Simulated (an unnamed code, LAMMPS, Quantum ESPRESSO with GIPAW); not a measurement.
# Si4Al6Mg3Na6O23: 23Na MQMAS, from peak positions to sites

The model is an aluminosilicate glass of 42 atoms, Si4Al6Mg3Na6O23, relaxed by DFT; shifts by GIPAW (PBE, against aqueous Na+), field gradients by PAW. The triple-quantum MAS spectrum is simulated at 16.4 T (184.8 MHz, spin 3/2), sheared, with both axes in ppm so that δ_F1 = δ_iso − (10/17) δ_QIS and the centre of gravity δ_F2 = δ_iso + δ_QIS.

```tsv
ridge	atoms	δ_F1 (ppm)	δ_F2 (ppm)
1	1	28.52	8.21
2	1	24.59	0.26
3	1	18.62	-7.11
4	1	18.54	-3.43
5	1	16.35	-15.22
6	1	1.04	-15.37
```

**Question.** Find δ_iso and P_Q for each ridge.

δ_iso = (17 δ_F1 + 10 δ_F2) / 27 and δ_QIS = (17/27)(δ_F2 − δ_F1) = −25000 (P_Q/ν0)² ppm, with P_Q = |C_Q| (1 + η²/3)^½.

```tsv
ridge	δ_iso (ppm)	P_Q (MHz)	surroundings in the model	mean bond (Å)	bridge angle (°)
1	21.0	4.18	Na[5]	2.351	-
2	15.6	4.57	Na[5]	2.443	-
3	9.1	4.70	Na[5]	2.436	-
4	10.4	4.35	Na[6]	2.493	-
5	4.7	5.21	Na[3]	2.378	-
6	-5.0	3.76	Na[4]	2.617	-
```

The last columns come from the model and can't be read from the spectrum alone. By surroundings the 23Na shifts are Na[5]: 9.1 to 21.0; Na[6]: 10.4; Na[3]: 4.7; Na[4]: -5.0 ppm. The shares of structural units belong to this one small cell, cooled at 100 K/ps, and are not those of a real glass; strain and the lack of motion tend to raise C_Q of tetrahedral and modifier sites. The response used a single k-point, (¼, ¼, ¼). In tests on three oxide cells of about 25 atoms that left errors of 1 to 3.5 ppm on Si and Al, under 1 ppm on B, Li and H and 5 to 12 ppm on O (r.m.s., against a shifted 2×2×2 mesh); other nuclei were not tested. Spans missed by up to 10 ppm on Si and Al and by tens of ppm on O, so none are given for anions. The reference line of 23Na has a scatter of 2.9 ppm.

Wall times in the study that this comes from, which may hold more runs than are used here (PBE, Na6Mg3Al6Si4O23, 42 atoms), on shared hosts:

| program | run | k-mesh | cutoff | hardware | wall time |
| --- | --- | --- | --- | --- | --- |
| unnamed code | SCF and fields at the nuclei | 2×2×2 | 420 eV | 4 threads of Arm Neoverse V1 | 31 s |

Each time is that of one step. Some steps read the files of earlier runs, which need not all be listed here.

[Logs are printed without paths, hosts, clocks, repeated set-up lines and the standing remarks that a program may print on its own settings, such as how far it seeks lower states.]

[Hosts, paths, dates, database ids (printed as entryN), source tags and the programs' standing remarks are cut or masked in the printed files.]

[Where a shifted k mesh is named, it is that of the shielding runs; field gradients and relaxations by the unnamed code can have run on the unshifted mesh.]

[This study's Quantum ESPRESSO runs used a patched development version (8.0dev).]
